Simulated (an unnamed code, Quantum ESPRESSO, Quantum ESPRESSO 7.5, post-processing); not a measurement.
# Zr2CO2 MXene, 1 layer: capacitance across a vacuum gap

Wanted: the capacitance of Zr2CO2 MXene, 1 layer by the effective screening medium.

Method: plane-wave DFT, PBE, GBRV ultrasoft pseudopotentials (geometry by the unnamed code with PAW datasets; geometry under PBE), in Quantum ESPRESSO 7.5.

Most raw output is cut from this account.

### 1. Starting point

The cell holds 5 atoms: 2 O, 2 Zr and 1 C. Its edges and angles: a = 3.289 Å, b = 3.289 Å, c = 20.953 Å, α = 90.0°, β = 90.0°, γ = 120.0°. It derives from Zr2CO2. Vacuum lies along c.

As a file:

```cif
data_structure
_symmetry_space_group_name_H-M 'P 1'
_symmetry_Int_Tables_number 1
_cell_length_a 3.2890
_cell_length_b 3.2890
_cell_length_c 20.9529
_cell_angle_alpha 90.000
_cell_angle_beta 90.000
_cell_angle_gamma 120.000
_cell_volume 196.29
loop_
_atom_site_label
_atom_site_type_symbol
_atom_site_fract_x
_atom_site_fract_y
_atom_site_fract_z
_atom_site_occupancy
O1 O 0.33333 0.66667 0.38181 1
Zr2 Zr 0.66667 0.33333 0.43806 1
C3 C 0.00000 0.00000 0.50000 1
Zr4 Zr 0.33333 0.66667 0.56194 1
O5 O 0.66667 0.33333 0.61819 1
```

### 2. Relaxation with the unnamed code

A relaxation in the unnamed code fixes the structure of this slab for the runs on it.

The input, input.yaml:

```yaml
crystal:
  lattice:
    - [3.289, 0.0, 0.0]
    - [-1.6445, 2.848357553, 0.0]
    - [0.0, 0.0, 20.9529467956]
  atoms:
    - { symbol: O, position: [0.3333333333, 0.6666666667, 0.3818078707] }
    - { symbol: Zr, position: [0.6666666667, 0.3333333333, 0.4380635198] }
    - { symbol: C, position: [0.0, 0.0, 0.5] }
    - { symbol: Zr, position: [0.3333333333, 0.6666666667, 0.5619364802] }
    - { symbol: O, position: [0.6666666667, 0.3333333333, 0.6181921293] }
kpoints:
  mp_grid: { grid: [12, 12, 1] }
hamiltonian:
  xc: pbe
scf:
  occupations: { method: fermi_dirac, width: 0.05 }
  convergence: { dr2_threshold: 1.0e-08 }
efield:
  axis: 3
  dipole_correction: true
  ramp_position: 0.97
  ramp_width: 0.04
relax:
  f_tol: 0.01
  cell: { fix: [c, alpha, beta] }
output:
  write_potential: true
  write_density: true
  volumetric_format: npy
```

On the command line:

```
$ dft run input.yaml --threads 4 --pin off --max-ram 8192MiB --backend cpu --events-out ev --progress --plain --runs-dir out
```

It took 28 s on 4 threads of Intel Xeon Platinum 8259CL at 2.50GHz (Skylake/Cascade Lake), shared host; peak memory 0.59 GiB.

Relaxation path:

| step | energy less that of the first step (eV) | largest force component (eV/Å) | pressure (GPa) | volume (Å³) |
| --- | --- | --- | --- | --- |
| 1 | 0.0000 | 4.9863 | -1.15 | 196.29 |
| 2 | -0.8012 | 2.0316 | -0.87 | 197.50 |
| 3 | -0.8250 | 0.5067 | -0.90 | 207.19 |
| 4 | -0.9719 | 0.3024 | 0.35 | 197.16 |
| 5 | -0.9757 | 0.0211 | 0.01 | 198.41 |
| 6 | -0.9757 | 0.0030 | 0.00 | 198.38 |
| 7* | -0.9779 | 0.0028 | 0.02 | 198.38 |

Relaxation steps marked * repeat the geometry before them on a plane-wave basis chosen anew for their cell, so energy and pressure can jump there.

Forces are held to the 6 operations that the run works with; a distortion that breaks them can't arise in this run.

```
cell as run  before  after  change
      a (Å)   3.289  3.306  +0.5 %
      b (Å)   3.289  3.306  +0.5 %
```

The atoms that moved most (Å, along periodic axes as changes of fractional coordinates times the final cell, across vacuum about the mean position):

```
atom     dx     dy      dz  length
  O1  0.000  0.000   0.159   0.159
  O5  0.000  0.000  -0.159   0.159
 Zr4  0.000  0.000   0.100   0.100
 Zr2  0.000  0.000  -0.100   0.100
```

Final coordinates:

```xyz
5
Lattice="3.3065 0.0000 0.0000 -1.6532 2.8635 0.0000 0.0000 0.0000 20.9529" Properties=species:S:1:pos:R:3
O     0.0000    1.9090    8.1593
Zr    1.6532    0.9545    9.0783
C     0.0000    0.0000   10.4765
Zr    0.0000    1.9090   11.8746
O     1.6532    0.9545   12.7937
```

Numbers from this step:

- free energy: -9759.6472 eV
- Fermi energy: 0.9084 eV
- gap by band count: 0.9647 eV
- symmetry operations: 6
- dipole along the normal: 6.43e-6 e·Å
- vacuum level at the upper face over a Fermi level inside the gap: 4.878 eV
- vacuum level at the lower face over a Fermi level inside the gap: 4.879 eV

### 3. Ground state: charge -0.0281 e

ESM with bc3 puts vacuum below and a metal electrode at the cell's upper end, z = c/2, which holds the counter charge and sets the zero of potential. tot_charge counts missing electrons, so a negative value adds electrons. The energies and forces that the log prints for charged cells are not used here.

Level of this step: plane-wave DFT, PBE, GBRV ultrasoft pseudopotentials (Quantum ESPRESSO 7.5).

The input, q0.in:

```
&control
  prefix = 'q0'
  outdir = './out'
  pseudo_dir = './pseudo'
  calculation = 'scf'
  tprnfor = .true.
/
&system
  ibrav = 0
  nat = 5
  ntyp = 3
  ecutwfc = 40
  ecutrho = 200
  occupations = 'smearing'
  smearing = 'fd'
  degauss = 0.004
  assume_isolated = 'esm'
  esm_bc = 'bc3'
  tot_charge = -0.0281
/
&electrons
  conv_thr = 1e-08
  mixing_beta = 0.4
  electron_maxstep = 120
  mixing_mode = 'local-TF'
/
ATOMIC_SPECIES
  O   15.9990  o_pbe_v1.2.uspp.F.UPF
  Zr  91.2240  zr_pbe_v1.uspp.F.UPF
  C   12.0110  c_pbe_v1.2.uspp.F.UPF
CELL_PARAMETERS angstrom
  3.30647188254112 0.00000000000000 0.00000000000000
  -1.65323594127056 2.86348864717957 0.00000000000000
  0.00000000000000 0.00000000000000 20.95294679560000
ATOMIC_POSITIONS crystal
  O   0.333333333333 0.666666666667 0.032587951748
  Zr  0.666666666667 0.333333333333 0.076450366550
  C   -0.000000000000 -0.000000000000 0.143177828774
  Zr  0.333333333333 0.666666666667 0.209905515125
  O   0.666666666667 0.333333333333 0.253767951244
K_POINTS automatic
  24 24 1 0 0 0
```

On the command line:

```
$ OMP_NUM_THREADS=1 mpirun -n 4 pw.x -nk 4 -in q0.in > q0.out
```

Numbers from this step:

| Item | Value |
| --- | --- |
| Fermi energy | -1.949 eV |
| vacuum line at the lower end of the cell, over the Fermi level | 4.454 eV |
| slope of the potential above | -0.5377 eV/Å |
| vacuum line at the upper end of the cell, over the Fermi level | 1.949 eV |

Electrostatic potential energy of an electron; zero at the Fermi level. The potential energy, planar mean by z:

```
z (Å)  potential energy, planar mean (eV)
-10.0                                4.45
 -9.5                                4.45
 -9.0                                4.45
 -8.5                                4.45
 -8.0                                4.45
 -7.5                                4.45
 -7.0                                4.45
 -6.5                                4.45
 -6.0                                4.45
 -5.5                                4.45
 -5.0                                4.45
 -4.5                                4.45
 -4.0                                4.45
 -3.5                                4.45
 -3.0                                4.45
 -2.5                                4.45
 -2.0                                4.45
 -1.5                                4.44
 -1.0                                4.38
 -0.5                                4.04
  0.0                                2.17
  0.5                               -7.03
  1.0                               -14.8
  1.5                               -25.7
  2.0                               -17.3
  2.5                               -5.66
  3.0                               -7.81
  3.5                               -5.59
  4.0                               -17.3
  4.5                               -25.6
  5.0                               -14.9
  5.5                               -7.24
  6.0                                1.87
  6.5                                3.62
  7.0                                3.72
  7.5                                3.53
  8.0                                3.27
  8.5                                3.01
  9.0                                2.74
  9.5                                2.48
 10.0                                2.20
```

The run needed 44 iterations to bring the estimated error under 1e-08 Ry.

Inside the slab this potential holds the local part of the pseudopotentials, which can be repulsive at the nuclei; only its value in the vacuum has a meaning of its own.

Gauss's law asks for a slope of 180.95 q/A = -0.537 eV/Å in the gap; the run gives -0.538.

### 4. Ground state: charge -0.0141 e

The charge is stepped; where the run before has converged, its density is the start.

q1.in is the input of step 3 with these lines changed:

```diff
@@ -1,3 +1,3 @@
 &control
-  prefix = 'q0'
+  prefix = 'q1'
   outdir = './out'
@@ -18,3 +18,3 @@
   esm_bc = 'bc3'
-  tot_charge = -0.0281
+  tot_charge = -0.0141
 /
@@ -25,2 +25,3 @@
   mixing_mode = 'local-TF'
+  startingpot = 'file'
 /
```

On the command line:

```
$ cp -r out/q0.save out/q1.save
$ OMP_NUM_THREADS=1 mpirun -n 4 pw.x -nk 4 -in q1.in > q1.out
```

This step gave:

* Fermi energy: -3.211 eV
* vacuum line at the lower end of the cell, over the Fermi level: 4.471 eV
* slope of the potential above: -0.2698 eV/Å
* vacuum line at the upper end of the cell, over the Fermi level: 3.211 eV

The electrode's potential over the Fermi level goes from 1.949 to 3.211 eV, the far face's from 4.454 to 4.471 eV.

### 5. SCF with pw.x

q2.in is the input of step 4 with these lines changed:

```diff
@@ -1,3 +1,3 @@
 &control
-  prefix = 'q1'
+  prefix = 'q2'
   outdir = './out'
@@ -18,3 +18,3 @@
   esm_bc = 'bc3'
-  tot_charge = -0.0141
+  tot_charge = 0.0
 /
```

On the command line:

```
$ cp -r out/q1.save out/q2.save
$ OMP_NUM_THREADS=1 mpirun -n 4 pw.x -nk 4 -in q2.in > q2.out
```

Hardware: 4 MPI ranks.

Numbers from this step:

* Fermi energy: -4.897 eV
* vacuum line at the lower end of the cell, over the Fermi level: 4.898 eV
* slope of the potential above: -7.79e-6 eV/Å
* vacuum line at the upper end of the cell, over the Fermi level: 4.897 eV

The run needed 27 iterations to bring the estimated error under 1e-08 Ry.

The electrode's potential over the Fermi level goes from 3.211 to 4.897 eV, the far face's from 4.471 to 4.898 eV. The neutral sheet has a gap, in which the smearing places the Fermi level.

### 6. SCF with pw.x: charge 0.0141 e

q3.in is the input of step 5 with these lines changed:

```diff
@@ -1,3 +1,3 @@
 &control
-  prefix = 'q2'
+  prefix = 'q3'
   outdir = './out'
@@ -18,3 +18,3 @@
   esm_bc = 'bc3'
-  tot_charge = 0.0
+  tot_charge = 0.0141
 /
```

On the command line:

```
$ cp -r out/q2.save out/q3.save
$ OMP_NUM_THREADS=1 mpirun -n 4 pw.x -nk 4 -in q3.in > q3.out
```

This step gave:

```
Fermi energy                                                   : -6.634 eV
vacuum line at the lower end of the cell, over the Fermi level : 5.367 eV
slope of the potential above                                   : 0.2698 eV/Å
vacuum line at the upper end of the cell, over the Fermi level : 6.634 eV
```

The electrode's potential over the Fermi level goes from 4.897 to 6.634 eV, the far face's from 4.898 to 5.367 eV. The neutral sheet has a gap, in which the smearing places the Fermi level.

### 7. SCF with pw.x: charge 0.0281 e

q4.in is the input of step 6 with these lines changed:

```diff
@@ -1,3 +1,3 @@
 &control
-  prefix = 'q3'
+  prefix = 'q4'
   outdir = './out'
@@ -18,3 +18,3 @@
   esm_bc = 'bc3'
-  tot_charge = 0.0141
+  tot_charge = 0.0281
 /
```

On the command line:

```
$ cp -r out/q3.save out/q4.save
$ OMP_NUM_THREADS=1 mpirun -n 4 pw.x -nk 4 -in q4.in > q4.out
```

Read from the output:

- Fermi energy: -7.962 eV
- vacuum line at the lower end of the cell, over the Fermi level: 5.433 eV
- slope of the potential above: 0.5377 eV/Å
- vacuum line at the upper end of the cell, over the Fermi level: 7.963 eV

The electrode's potential over the Fermi level goes from 6.634 to 7.963 eV, the far face's from 5.367 to 5.433 eV.

### 8. Ground state: charge 0.0562 e

q5.in is the input of step 7 with these lines changed:

```diff
@@ -1,3 +1,3 @@
 &control
-  prefix = 'q4'
+  prefix = 'q5'
   outdir = './out'
@@ -18,3 +18,3 @@
   esm_bc = 'bc3'
-  tot_charge = 0.0281
+  tot_charge = 0.0562
 /
```

On the command line:

```
$ cp -r out/q4.save out/q5.save
$ OMP_NUM_THREADS=1 mpirun -n 4 pw.x -nk 4 -in q5.in > q5.out
```

This step gave:

* Fermi energy: -10.60 eV
* vacuum line at the lower end of the cell, over the Fermi level: 5.525 eV
* slope of the potential above: 1.075 eV/Å
* vacuum line at the upper end of the cell, over the Fermi level: 10.61 eV

The electrode's potential over the Fermi level goes from 7.963 to 10.605 eV, the far face's from 5.433 to 5.525 eV.

Gauss's law asks for a slope of 180.95 q/A = 1.074 eV/Å in the gap; the run gives 1.075.

Each curve counts from the Fermi level of its own run.

The potential energy (potential at -0.0281 e) oscillates, so the rows of the table below give means over windows of 1 Å about each position, cut where the curve ends. Its maxima inside the range that stand out by 2 % of the span (Å: eV): 2.6: -5.53, 3.5: -5.52, 6.9: 3.75. Its minima: 1.6: -26.2, 3.0: -7.85, 4.4: -26.3.

The runs together. Potential energy against z; means over each step:

```
z (Å)  potential at -0.0281 e (eV)  potential at -0.0141 e (eV)  potential at 0 e (eV)  potential at 0.0141 e (eV)  potential at 0.0281 e (eV)  potential at 0.0562 e (eV)
  -10                         4.45                         4.47                   4.90                        5.37                        5.43                        5.53
   -9                         4.45                         4.47                   4.90                        5.37                        5.43                        5.53
   -8                         4.45                         4.47                   4.90                        5.37                        5.43                        5.53
   -7                         4.45                         4.47                   4.90                        5.37                        5.43                        5.53
   -6                         4.45                         4.47                   4.90                        5.37                        5.43                        5.53
   -5                         4.45                         4.47                   4.90                        5.37                        5.43                        5.53
   -4                         4.45                         4.47                   4.90                        5.37                        5.43                        5.53
   -3                         4.45                         4.47                   4.90                        5.37                        5.43                        5.53
   -2                         4.45                         4.47                   4.89                        5.36                        5.43                        5.52
   -1                         4.34                         4.35                   4.78                        5.25                        5.31                        5.41
    0                        0.778                        0.796                   1.22                        1.69                        1.76                        1.85
    1                        -15.8                        -15.8                  -15.3                       -14.9                       -14.8                       -14.7
    2                        -16.8                        -16.7                  -16.3                       -15.8                       -15.8                       -15.7
    3                        -6.67                        -6.64                  -6.20                       -5.74                       -5.68                       -5.60
    4                        -16.8                        -16.7                  -16.3                       -15.8                       -15.7                       -15.6
    5                        -15.9                        -15.8                  -15.3                       -14.8                       -14.7                       -14.5
    6                        0.511                        0.657                   1.21                        1.81                        2.01                        2.38
    7                         3.67                         4.02                   4.78                        5.59                        5.99                        6.78
    8                         3.27                         3.87                   4.89                        5.96                        6.63                        7.94
    9                         2.74                         3.61                   4.90                        6.24                        7.17                        9.02
   10                         2.24                         3.36                   4.90                        6.49                        7.67                        10.0
```

### 9. Potential against charge, and the capacitance

The electrode's potential less the Fermi level by charge of the slab:

```
charge of the slab (1e13 e/cm²)  electrode's potential less the Fermi level (eV)
                          -2.97                                             1.95
                          -1.49                                             3.21
                           0.00                                             4.90
                           1.49                                             6.63
                           2.97                                             7.96
                           5.94                                             10.6
```

Slopes between neighbouring charges; a slope that includes zero charge spans the gap. The differential capacitance by charge of the slab:

```
charge of the slab (1e13 e/cm²)  differential capacitance (μF/cm²)
                          -2.23                               1.88
                          -0.74                               1.42
                           0.74                               1.37
                           2.23                               1.78
                           4.45                               1.80
```

(Continued in part 2 of 2.)

[Logs are printed without paths, hosts, clocks, repeated set-up lines and the standing remarks that a program may print on its own settings, such as how far it seeks lower states.]

[Hosts, paths, dates, database ids (printed as entryN), source tags and the programs' standing remarks are cut or masked in the printed files.]

[Maps of the electrostatic potential energy from the unnamed code leave out the sawtooth potential of an applied field or a dipole correction, so their vacuum need not be flat; planar profiles and work functions include it.]
